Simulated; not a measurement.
**Is ScZnSn in the AlB2 type a stable metal?**

Question: is the lattice of ScZnSn in the AlB2 type stable, and if so, what are its coupling constant and resistivity?

Program: an electronic-structure code. Level of theory: DFT PBEsol, scalar-relativistic, plane waves, PAW; PAW set soft_1. Results are calculated unless marked as measured.

The structure was built from a prototype and need not be the compound's stable phase.

## 1. The starting structure

It takes space group P-6m2 (No. 187, hexagonal). Conventional cell: a = 4.196 Å, b = 4.196 Å, c = 4.405 Å, α = 90.00°, β = 90.00°, γ = 120.00°. Nearest to Sc lie 6 Zn at 3.27 Å and 6 Sn at 3.27 Å. Sn has 3 Zn at 2.42 Å and 6 Sc at 3.27 Å nearest. Zn has 3 Sn at 2.42 Å and 6 Sc at 3.27 Å nearest. Farther neighbours are not listed.

## 2. Relaxation

Lattice constant and positions set the bands and the force constants, so the cell is relaxed first.

Contents of input.yaml:

```yaml
crystal:
  lattice:
    - [4.19556, 0.0, 0.0]
    - [-2.09778, 3.63346, 0.0]
    - [0.0, 0.0, 4.40534]
  atoms:
    - { symbol: Sc, position: [0.0, 0.0, 0.0] }
    - { symbol: Sn, position: [0.33333333, 0.66666667, 0.5] }
    - { symbol: Zn, position: [0.66666667, 0.33333333, 0.5] }
kpoints:
  mp_grid: { grid: [9, 9, 8] }
hamiltonian:
  xc: pbesol
  pseudopotentials: { kind: paw, paw: { folder: soft_1 }, xc_functional: pbe }
scf:
  occupations: { method: gaussian, width: 0.1 }
output:
  forces: true
  stress: true
  eigenvalues: true
relax:
  adjacent_minimum: "off"
  f_tol: 0.005
  max_steps: 80
  cell: { stress_tol: 0.05 }
```

The run is started by

```bash
dft run input.yaml --threads 4 --pin off --max-ram 12288MiB --backend cpu --events-out ev --progress --plain --runs-dir out
```

Numbers of over 12 decimals in the logs are rounded to 6 here.

The program printed:

```text
Engine: dft, aarch64-unknown-linux-gnu
Pseudopotentials: kind: paw
Pseudopotential: Sc, paw, valence charge 11, recommended cutoff 420 eV (normal), soft_1/Sc.paw
Pseudopotential: Sn, paw, valence charge 14, recommended cutoff 420 eV (normal), soft_1/Sn.paw
Pseudopotential: Zn, paw, valence charge 12, recommended cutoff 420 eV (normal), soft_1/Zn.paw
Functional definition: PBEsol
  exchange = pbesol_x
  correlation = pbesol_c
Crystal: 3 atoms, lattice volume = 67.157 Å³
Basis set: ecut = 420 eV, 1281 PW (Γ), exchange–correlation on 60×60×60 points (8 copies of the dense FFT grid, shifted against one another)
Bands: 23, of which v1, the nominal top of the filled ones, is band 19 counted from 1 (18 counted from 0)
Symmetry: 12 space group operations
Space group: P-6m2 (ITA 187), of the structure as read, at distance tolerance 4.1e-5 Å
k-points: 60 of 648 (time reversal used)
Non-local potential: Sc, projectors of the file, l = 0: 3, l = 1: 2, l = 2: 3, l = 3: 1
Non-local potential: Sn, projectors of the file, l = 0: 2, l = 1: 2, l = 2: 2, l = 3: 1
Non-local potential: Zn, projectors of the file, l = 0: 2, l = 1: 2, l = 2: 3, l = 3: 1
PAW form: soft (Blöchl's): semilocal exchange-correlation on the pseudo side does not see the compensation charge
PAW frozen core: Sc, regenerated for the run's functional, and the local potential with it (the file was generated under x = pbe(κ = 0.804, μ = 0.219515), c = pbe(β = 0.066725))
PAW frozen core: Sn, regenerated for the run's functional, and the local potential with it (the file was generated under x = pbe(κ = 0.804, μ = 0.219515), c = pbe(β = 0.066725))
PAW frozen core: Zn, regenerated for the run's functional, and the local potential with it (the file was generated under x = pbe(κ = 0.804, μ = 0.219515), c = pbe(β = 0.066725))
PAW one-centre angular grid: Sc, 590 points (default); XC on 64 Gauss nodes
PAW one-centre angular grid: Sn, 590 points (default); XC on 64 Gauss nodes
PAW one-centre angular grid: Zn, 590 points (default); XC on 64 Gauss nodes
Initial density: superposition of atomic densities (chi_scale 0.1, normalization cell, long waves kept (reshape's long-wave potential 0.00 eV rms))
Initial wavefunctions: pseudopotential atomic-orbital guess
Functional: x = pbesol(κ = 0.804, μ = 0.123457), c = pbesol(β = 0.046)
SCF iter   1: F=—  HF=-11343.199673 eV  |F-HF|=—  |Δ(HF+E_count)|=         —  Δρ=4.85e-2  dr2=1.77e0  ethr=3.10e-3  ⟨swp⟩=5.3  Hψ=6458  notcnv=0
preconditioner: auto → Kerker (q_TF=auto, 2.470 Å⁻¹)  [metal: Δε(μ)=0.028 eV  Ē_g=11.382 eV  σ=0.100 eV  W_gap=0.16  n_scr=20 (ndim 8)  ℏωp=24.4 eV  f_vac=0.000  D(μ)=1.54/eV (n_scr^D=8)]
SCF iter   2: F=—  HF=-11342.838248 eV  |F-HF|=—  |Δ(HF+E_count)|=   3.61e-1  Δρ=2.19e-2  dr2=1.89e-1  ethr=3.10e-3  ⟨swp⟩=2.2  Hψ=2680  notcnv=0  defer=10
SCF iter   3: F=—  HF=-11342.782398 eV  |F-HF|=—  |Δ(HF+E_count)|=   5.58e-2  Δρ=1.17e-2  dr2=9.44e-2  ethr=5.10e-4  ⟨swp⟩=2.0  Hψ=2662  notcnv=0  defer=12
SCF iter   4: F=—  HF=-11342.768535 eV  |F-HF|=—  |Δ(HF+E_count)|=   1.39e-2  Δρ=6.43e-3  dr2=2.14e-2  ethr=2.55e-4  ⟨swp⟩=2.0  Hψ=2150  notcnv=0  defer=12
SCF iter   5: F=—  HF=-11342.765010 eV  |F-HF|=—  |Δ(HF+E_count)|=   3.52e-3  Δρ=2.38e-3  dr2=2.40e-3  ethr=5.79e-5  ⟨swp⟩=2.9  Hψ=2943  notcnv=0  defer=11
SCF iter   6: F=—  HF=-11342.764691 eV  |F-HF|=—  |Δ(HF+E_count)|=   3.19e-4  Δρ=3.37e-4  dr2=8.66e-5  ethr=6.48e-6  ⟨swp⟩=2.2  Hψ=2070  notcnv=0  defer=11
SCF iter   7: F=—  HF=-11342.764665 eV  |F-HF|=—  |Δ(HF+E_count)|=   2.56e-5  Δρ=2.03e-4  dr2=2.57e-5  ethr=2.34e-7  ⟨swp⟩=2.4  Hψ=2258  notcnv=0  defer=11
SCF iter   8: F=—  HF=-11342.764665 eV  |F-HF|=—  |Δ(HF+E_count)|=   5.69e-7  Δρ=5.17e-5  dr2=4.00e-6  ethr=6.94e-8  ⟨swp⟩=2.8  Hψ=2081  notcnv=0  defer=11
SCF iter   9: F=—  HF=-11342.764664 eV  |F-HF|=—  |Δ(HF+E_count)|=   1.05e-6  Δρ=1.45e-5  dr2=3.19e-7  ethr=1.08e-8  ⟨swp⟩=2.4  Hψ=1904  notcnv=0  defer=11
SCF iter  10: F=-11342.764664 eV  HF=-11342.764664 eV  |F-HF|=5.97e-9  |Δ(HF+E_count)|=   9.44e-8  Δρ=3.70e-6  dr2=1.11e-8  ethr=2.70e-10  ⟨swp⟩=5.9  Hψ=5019  notcnv=0
SCF 1 converged in 10 iterations: F = -11342.764664 eV  dr2 = 1.11e-8
  greatest PAW one-centre occupation: 0.998 electrons in one spin orbital (limit 2), on the Sc atom at site 0 (counted from 0), in its partial waves of l = 0
relax step   1: F+E_penalty+E_count = -11342.76466351 eV  Δ(F+E_penalty+E_count) = +0.000e0 eV  max|allowed force component| = 1.264e-16 eV/Å  Δτ_max = 0.0000 Å  P = -1.013 GPa  Ω = 67.157 Å³  (10 SCF iters, dr2 threshold 1.00e-7 eV, accepted)
Crystal: 3 atoms, lattice volume = 65.584 Å³
Basis set: ecut = 420 eV, 1257 PW (Γ), exchange–correlation on 60×60×60 points (8 copies of the dense FFT grid, shifted against one another)
Initial density: handed on by an earlier stage of this run
Initial wavefunctions: those handed on with the density
iter 1 solved again at ethr=5.17e-5 eV; its pass at ethr=3.10e-3 eV (dr2=1.91e-2 eV) is discarded
SCF iter   1: F=—  HF=-11343.025133 eV  |F-HF|=—  |Δ(HF+E_count)|=         —  Δρ=3.66e-3  dr2=1.94e-2  ethr=5.17e-5  ⟨swp⟩=2.0  Hψ=8274  notcnv=0
preconditioner: auto → Kerker (q_TF=auto, 2.480 Å⁻¹)  [metal: Δε(μ)=0.038 eV  Ē_g=12.668 eV  σ=0.100 eV  W_gap=0.21  n_scr=20 (ndim 8)  ℏωp=24.7 eV  f_vac=0.000  D(μ)=1.18/eV (n_scr^D=8)]
SCF iter   2: F=—  HF=-11343.021767 eV  |F-HF|=—  |Δ(HF+E_count)|=   3.37e-3  Δρ=1.73e-3  dr2=3.38e-3  ethr=5.17e-5  ⟨swp⟩=1.9  Hψ=1512  notcnv=0
SCF iter   3: F=—  HF=-11343.021054 eV  |F-HF|=—  |Δ(HF+E_count)|=   7.13e-4  Δρ=8.25e-4  dr2=8.28e-4  ethr=9.13e-6  ⟨swp⟩=2.0  Hψ=1845  notcnv=0
SCF iter   4: F=—  HF=-11343.020888 eV  |F-HF|=—  |Δ(HF+E_count)|=   1.66e-4  Δρ=7.94e-4  dr2=1.98e-4  ethr=2.24e-6  ⟨swp⟩=2.0  Hψ=1948  notcnv=0
SCF iter   5: F=—  HF=-11343.020817 eV  |F-HF|=—  |Δ(HF+E_count)|=   7.09e-5  Δρ=1.83e-4  dr2=1.48e-5  ethr=5.34e-7  ⟨swp⟩=2.0  Hψ=1743  notcnv=0
SCF iter   6: F=—  HF=-11343.020817 eV  |F-HF|=—  |Δ(HF+E_count)|=   2.52e-7  Δρ=2.80e-5  dr2=6.30e-7  ethr=3.99e-8  ⟨swp⟩=2.0  Hψ=1949  notcnv=0
SCF iter   7: F=-11343.020817 eV  HF=-11343.020817 eV  |F-HF|=3.00e-8  |Δ(HF+E_count)|=   1.10e-7  Δρ=8.32e-6  dr2=4.97e-8  ethr=8.11e-10  ⟨swp⟩=6.9  Hψ=6702  notcnv=0
SCF 2 converged in 7 iterations: F = -11343.020817 eV  dr2 = 4.97e-8
relax step   2: F+E_penalty+E_count = -11343.02081677 eV  Δ(F+E_penalty+E_count) = -2.562e-1 eV  max|allowed force component| = 5.628e-17 eV/Å  Δτ_max = 0.0000 Å  P = -1.646 GPa  Ω = 65.584 Å³  energy of the carried Pulay correction = +2.078e-4 eV  (7 SCF iters, dr2 threshold 3.00e-7 eV, accepted)
[...]
SCF iter   7: F=-11343.169443 eV  HF=-11343.169443 eV  |F-HF|=6.19e-8  |Δ(HF+E_count)|=   1.88e-7  Δρ=6.59e-6  dr2=2.97e-8  ethr=8.11e-10  ⟨swp⟩=7.7  Hψ=7316  notcnv=0
SCF 3 converged in 7 iterations: F = -11343.169443 eV  dr2 = 2.97e-8
relax step   3: F+E_penalty+E_count = -11343.16944253 eV  Δ(F+E_penalty+E_count) = -1.486e-1 eV  max|allowed force component| = 1.241e-16 eV/Å  Δτ_max = 0.0000 Å  P = -0.748 GPa  Ω = 63.098 Å³  energy of the carried Pulay correction = +5.700e-4 eV  (7 SCF iters, dr2 threshold 3.00e-7 eV, accepted)
[... from here on, the SCF cycles and remarks between the steps are left out ...]
relax step   4: F+E_penalty+E_count = -11343.26835010 eV  Δ(F+E_penalty+E_count) = -9.891e-2 eV  max|allowed force component| = 1.223e-16 eV/Å  Δτ_max = 0.0000 Å  P = +0.468 GPa  Ω = 60.594 Å³  energy of the carried Pulay correction = +9.511e-4 eV  (7 SCF iters, dr2 threshold 3.00e-7 eV, accepted)
relax step   5: F+E_penalty+E_count = -11343.36536488 eV  Δ(F+E_penalty+E_count) = -9.701e-2 eV  max|allowed force component| = 8.866e-17 eV/Å  Δτ_max = 0.0000 Å  P = +1.326 GPa  Ω = 58.542 Å³  energy of the carried Pulay correction = +1.270e-3 eV  (8 SCF iters, dr2 threshold 3.00e-7 eV, accepted)
relax step   6: F+E_penalty+E_count = -11343.45713936 eV  Δ(F+E_penalty+E_count) = -9.177e-2 eV  max|allowed force component| = 1.419e-16 eV/Å  Δτ_max = 0.0000 Å  P = +0.940 GPa  Ω = 57.579 Å³  energy of the carried Pulay correction = +1.404e-3 eV  (7 SCF iters, dr2 threshold 3.00e-7 eV, accepted)
relax step   7: F+E_penalty+E_count = -11343.40264695 eV  Δ(F+E_penalty+E_count) = +5.449e-2 eV  max|allowed force component| = 2.988e-17 eV/Å  Δτ_max = 0.0000 Å  P = +1.896 GPa  Ω = 56.701 Å³  energy of the carried Pulay correction = +1.524e-3 eV  (6 SCF iters, dr2 threshold 3.00e-7 eV, rejected (line search))
relax step   8: F+E_penalty+E_count = -11343.46246644 eV  Δ(F+E_penalty+E_count) = -5.327e-3 eV  max|allowed force component| = 3.392e-17 eV/Å  Δτ_max = 0.0000 Å  P = -1.135 GPa  Ω = 58.762 Å³  energy of the carried Pulay correction = +1.183e-3 eV  (11 SCF iters, accepted)
relax step   9: F+E_penalty+E_count = -11343.46734455 eV  Δ(F+E_penalty+E_count) = -4.878e-3 eV  max|allowed force component| = 4.934e-17 eV/Å  Δτ_max = 0.0000 Å  P = -0.126 GPa  Ω = 58.086 Å³  energy of the carried Pulay correction = +1.304e-3 eV  (6 SCF iters, dr2 threshold 3.00e-7 eV, accepted)
relax step  10: F+E_penalty+E_count = -11343.46742976 eV  Δ(F+E_penalty+E_count) = -8.521e-5 eV  max|allowed force component| = 1.850e-17 eV/Å  Δτ_max = 0.0000 Å  P = +0.005 GPa  Ω = 58.007 Å³  energy of the carried Pulay correction = +1.319e-3 eV  (5 SCF iters, dr2 threshold 9.27e-8 eV, accepted)
Basis set: ecut = 420 eV, 1157 PW (Γ), exchange–correlation on 64×64×48 points (8 copies of the dense FFT grid, shifted against one another)
Initial wavefunctions: pseudopotential atomic-orbital guess (no wavefunctions were taken with the density)
iter 1 solved again at ethr=2.21e-7 eV; its pass at ethr=3.10e-3 eV (dr2=8.18e-5 eV) is discarded
SCF iter   1: F=—  HF=-11343.467025 eV  |F-HF|=—  |Δ(HF+E_count)|=         —  Δρ=8.45e-4  dr2=1.51e-5  ethr=2.21e-7  ⟨swp⟩=3.3  Hψ=10338  notcnv=0
preconditioner: auto → Kerker (q_TF=auto, 2.531 Å⁻¹)  [metal: Δε(μ)=0.054 eV  Ē_g=16.114 eV  σ=0.100 eV  W_gap=0.30  n_scr=20 (ndim 8)  ℏωp=28.8 eV  f_vac=0.000  D(μ)=1.53/eV (n_scr^D=8)]
SCF iter   2: F=—  HF=-11343.467118 eV  |F-HF|=—  |Δ(HF+E_count)|=   9.30e-5  Δρ=4.74e-4  dr2=1.48e-5  ethr=4.08e-8  ⟨swp⟩=2.0  Hψ=1741  notcnv=0
SCF iter   3: F=—  HF=-11343.467145 eV  |F-HF|=—  |Δ(HF+E_count)|=   2.74e-5  Δρ=1.18e-4  dr2=4.15e-7  ethr=4.01e-8  ⟨swp⟩=2.0  Hψ=1729  notcnv=0
SCF iter   4: F=—  HF=-11343.467147 eV  |F-HF|=—  |Δ(HF+E_count)|=   1.97e-6  Δρ=1.58e-5  dr2=2.39e-8  ethr=1.12e-9  ⟨swp⟩=2.0  Hψ=1954  notcnv=0
SCF iter   5: F=—  HF=-11343.467148 eV  |F-HF|=—  |Δ(HF+E_count)|=   1.46e-7  Δρ=7.97e-6  dr2=1.30e-8  ethr=6.46e-11  ⟨swp⟩=2.0  Hψ=1953  notcnv=0
SCF iter   6: F=—  HF=-11343.467148 eV  |F-HF|=—  |Δ(HF+E_count)|=   7.76e-9  Δρ=2.49e-6  dr2=1.97e-9  ethr=3.51e-11  ⟨swp⟩=2.0  Hψ=2181  notcnv=0
SCF iter   7: F=—  HF=-11343.467148 eV  |F-HF|=—  |Δ(HF+E_count)|=  3.02e-10  Δρ=2.12e-7  dr2=3.93e-11  ethr=5.33e-12  ⟨swp⟩=2.0  Hψ=2252  notcnv=0
SCF iter   8: F=-11343.467148 eV  HF=-11343.467148 eV  |F-HF|=1.82e-12  |Δ(HF+E_count)|=  1.64e-11  Δρ=4.79e-8  dr2=2.78e-12  ethr=1.00e-12  ⟨swp⟩=6.0  Hψ=6048  notcnv=0
SCF 11 converged in 8 iterations: F = -11343.467148 eV  dr2 = 2.78e-12
relax step  11: F+E_penalty+E_count = -11343.46714758 eV  Δ(F+E_penalty+E_count) = +2.822e-4 eV  max|allowed force component| = 2.718e-17 eV/Å  Δτ_max = 0.0000 Å  P = +0.013 GPa  Ω = 58.007 Å³  stress off target by 3.21e-2 GPa  SCF on the basis re-selected at this cell (its energy is not comparable with the rows above)  (8 SCF iters)
basis re-selected at this cell: Δ(F+E_penalty+E_count) = +2.822e-4 eV, ΔP = +0.008 GPa vs the last step (what re-selecting the basis moved, of the pressure what is left beyond the Pulay correction that the steps carried, after the strain that the cell walked since its last selection, with what the two solves' SCF thresholds leave and, on support functions, any second-order correction that the steps lacked; it is no measure of the basis error at this ecutwfc). The dense FFT grid was sized anew with the basis: this SCF ran on 32×32×24 points, the steps before it on 30×30×30, so part of this shift can come from that change (see relax.cell in the input reference). [rest of the remark cut]
SCF converged after 8 iterations
Free energy (F): -11343.467148 eV
Harris-Foulkes:  -11343.467148 eV  (|F-HF|=1.82e-12)
Internal energy: -11343.459508 eV  (E = F + TS)
E sigma→0 (E₀):  -11343.463328 eV
Entropy (-TS):   -0.007640 eV (-2.547 meV/atom)
Fermi energy:    12.363938 eV
--- Per-component energies (eV) ---
  E_band       = -139.863278
  E_kinetic    = 527.859250
  E_local      = -3474.421968  (includes V_loc(G=0)·N_el)
  E_nonlocal   = 1108.312671
  E_hartree    = 1426.464508
  E_xc         = -289.925903
  E_vxc        = -240.086573  (∫ρ·V_xc dr)
  E_paw        = -7121.975575  (= ΣΔE_a)
  E_vpaw       = -914.455770  (= ΣTr[D̂ρ^β])
  E_aug_tail   = 0.000089  (compensation charges beyond the density's cutoff)
  E_ewald      = -3520.983800
  E_core_change = 1.211221  (= ΣΔE_core)
  E_smearing   = -0.007640  (= −TS)
  E_closure    = 0.000000  (closes the sum)
  Σ components = -11343.467148   (vs F -11343.467148, Δ=0.00e0)
--- Forces (eV/Å), atoms counted from 1 ---
  atom   1  Sc    -0.00000000     0.00000000     0.00000000
  atom   2  Sn    -0.00000000     0.00000000    -0.00000000
  atom   3  Zn     0.00000000     0.00000000     0.00000000
  max |Σ_I F_I| component: 2.95e-17 eV/Å
--- Stress (GPa, compression-positive) ---
        0.032144      -0.000000       0.000000
       -0.000000       0.032144       0.000000
        0.000000       0.000000      -0.024844
  P = ⅓ Tr σ = 0.0131 GPa (0.131 kbar)
--- Band table (eV; the first three rows and the last of 60) ---
  k-point 0: bands = [... 15 lower, 10.0368, 10.0368, 11.5989, 12.2073, 14.3293, 14.3293, 14.6220, 14.6220]
  k-point 1: bands = [... 15 lower, 10.2587, 10.2587, 11.6974, 12.1538, 13.4909, 13.4909, 14.3127, 15.6258]
  k-point 2: bands = [... 15 lower, 10.3345, 10.8932, 10.8932, 12.5464, 12.7504, 12.7504, 14.2243, 15.7377]
  k-point 59: bands = [... 15 lower, 7.6010, 8.9975, 9.6444, 10.8581, 13.5651, 14.4281, 14.6837, 14.8608]
--- Relaxed structure (10 steps of the walk, 9 accepted, 1 SCFs on fresh bases) ---
  F+E_penalty+E_count = -11343.46714758 eV   max|allowed force component| = 2.718e-17 eV/Å   (the final SCF, on the basis selected at the relaxed cell)
  cell:  # Å, volume = 58.0069 Å³
    - [4.517713, 0, 1.3838640356591217e-17]
    - [-2.258856, 3.912454, -6.9193201782956086e-18]
    - [1.453058205673351e-17, 0, 3.281799]
  atoms:
    - { symbol: Sc, position: [0, 0, 0] }
    - { symbol: Sn, position: [0.333333, 0.666667, 0.500000] }
    - { symbol: Zn, position: [0.666667, 0.333333, 0.500000] }
```

It took 30 s on 4 threads of Arm Neoverse V2, shared host; peak memory 0.49 GiB; 1.9 min of CPU time.

Relaxation path:

```csv
step,energy less that of the first step (eV),largest force component (eV/Å),pressure (GPa),volume (Å³)
1,0.0000,0.0000,-1.01,67.16
2,-0.2562,0.0000,-1.65,65.58
3,-0.4048,0.0000,-0.75,63.10
4,-0.5037,0.0000,0.47,60.59
5,-0.6007,0.0000,1.33,58.54
6,-0.6925,0.0000,0.94,57.58
7,-0.6380,0.0000,1.90,56.70
8,-0.6978,0.0000,-1.14,58.76
9,-0.7027,0.0000,-0.13,58.09
10,-0.7028,0.0000,0.01,58.01
11*,-0.7025,0.0000,0.01,58.01
```

Relaxation steps marked * repeat the geometry before them on a plane-wave basis chosen anew for their cell, so energy and pressure can jump there. Relaxation step 7 was tried and not accepted.

Forces are held to the 12 operations that the run works with; a distortion that breaks them can't arise in this run.

```csv
cell as run,before,after,change
a (Å),4.196,4.518,+7.7 %
b (Å),4.196,4.518,+7.7 %
c (Å),4.405,3.282,-25.5 %
volume (Å³/atom),22.39,19.34,-13.6 %
```

The relaxed structure:

```cif
data_structure
_symmetry_space_group_name_H-M 'P 1'
_symmetry_Int_Tables_number 1
_cell_length_a 4.5177
_cell_length_b 4.5177
_cell_length_c 3.2818
_cell_angle_alpha 90.000
_cell_angle_beta 90.000
_cell_angle_gamma 120.000
_cell_volume 58.01
loop_
_atom_site_label
_atom_site_type_symbol
_atom_site_fract_x
_atom_site_fract_y
_atom_site_fract_z
_atom_site_occupancy
Sc1 Sc 0.00000 0.00000 0.00000 1
Sn2 Sn 0.33333 0.66667 0.50000 1
Zn3 Zn 0.66667 0.33333 0.50000 1
```

This step gave:

* pressure: 0.01315 GPa
* volume per atom: 19.34 Å³/atom
* metallic on mesh: yes
* gap on the k-mesh: 0 eV

The largest force is now zero by symmetry and the largest stress component 0.032 GPa.

## 3. Relaxing cell and atoms

The relaxation is repeated from the new cell as a check.

input.yaml, the sections that differ from step 2:

```yaml
crystal:
  lattice:
    - [4.517712986, 0.0, 0.0]
    - [-2.258856493, 3.9124542129, 0.0]
    - [0.0, 0.0, 3.2817991166]
  atoms:
    - { symbol: Sc, position: [0.0, 0.0, 0.0] }
    - { symbol: Sn, position: [0.3333333333, 0.6666666667, 0.5] }
    - { symbol: Zn, position: [0.6666666667, 0.3333333333, 0.5] }
kpoints:
  mp_grid: { grid: [9, 9, 10] }
# hamiltonian, scf, output, relax: as in step 2
```

The program printed:

```text
[the first part of the log is left out]
  E_paw        = -7121.953557  (= ΣΔE_a)
  E_vpaw       = -914.445381  (= ΣTr[D̂ρ^β])
  E_aug_tail   = 0.000088  (compensation charges beyond the density's cutoff)
  E_ewald      = -3511.123464
  E_core_change = 1.211221  (= ΣΔE_core)
  E_smearing   = -0.005414  (= −TS)
  E_closure    = -0.000000  (closes the sum)
  Σ components = -11343.461179   (vs F -11343.461179, Δ=0.00e0)
[...]
--- Stress (GPa, compression-positive) ---
       -0.009774      -0.000000      -0.000000
        0.000000      -0.009774       0.000000
       -0.000000       0.000000       0.005998
  P = ⅓ Tr σ = -0.0045 GPa (-0.045 kbar)
--- Band table (eV; the first three rows and the last of 72) ---
[...]
--- Relaxed structure (4 steps of the walk, 4 accepted, 1 SCFs on fresh bases) ---
[...]
cell:  # Å, volume = 58.2395 Å³
    - [4.489575, 0, 0]
    - [-2.244787, 3.888086, 7.533061113157286e-19]
    - [0, 6.318794281347791e-19, 3.336388]
  atoms:
    - { symbol: Sc, position: [0, 0, 0] }
    - { symbol: Sn, position: [0.333333, 0.666667, 0.5] }
    - { symbol: Zn, position: [0.666667, 0.333333, 0.5] }
```

The job ended after 13 s (4 threads; peak memory 0.48 GiB; 50 s of CPU time).

Step by step:

```csv
step,energy less that of the first step (eV),largest force component (eV/Å),pressure (GPa),volume (Å³)
1,0.0000,0.0000,0.10,58.01
2,-0.0047,0.0000,-0.60,58.69
3,-0.0056,0.0000,0.16,58.14
4,-0.0057,0.0000,0.00,58.24
5,-0.0057,0.0000,0.00,58.24
```

The log counts 1 steps on a newly chosen plane-wave basis, not all of them marked here; energy and pressure can jump at such steps.

```csv
"conventional cell, symmetrised",before,after,change
a (Å),4.518,4.490,-0.6 %
b (Å),4.518,4.490,-0.6 %
c (Å),3.282,3.336,+1.7 %
volume (Å³/atom),19.34,19.41,+0.4 %
```

The relaxed structure:

```
Sc Sn Zn
1.0
     4.48957    0.00000    0.00000
    -2.24479    3.88809    0.00000
     0.00000    0.00000    3.33639
Sc Sn Zn
1 1 1
Direct
  0.00000 0.00000 0.00000
  0.33333 0.66667 0.50000
  0.66667 0.33333 0.50000
```

Numbers from this step:

```
pressure        : -0.004517 GPa
volume per atom : 19.41 Å³/atom
```

The largest force is now zero by symmetry and the largest stress component 0.0098 GPa.

(Part 1 of 3 ends here.)

[Logs are printed without paths, hosts, clocks, repeated set-up lines and the standing remarks that a program may print on its own settings, such as how far it seeks lower states.]

[Hosts, paths, dates, database ids (printed as entryN), source tags and the programs' standing remarks are cut or masked in the printed files.]
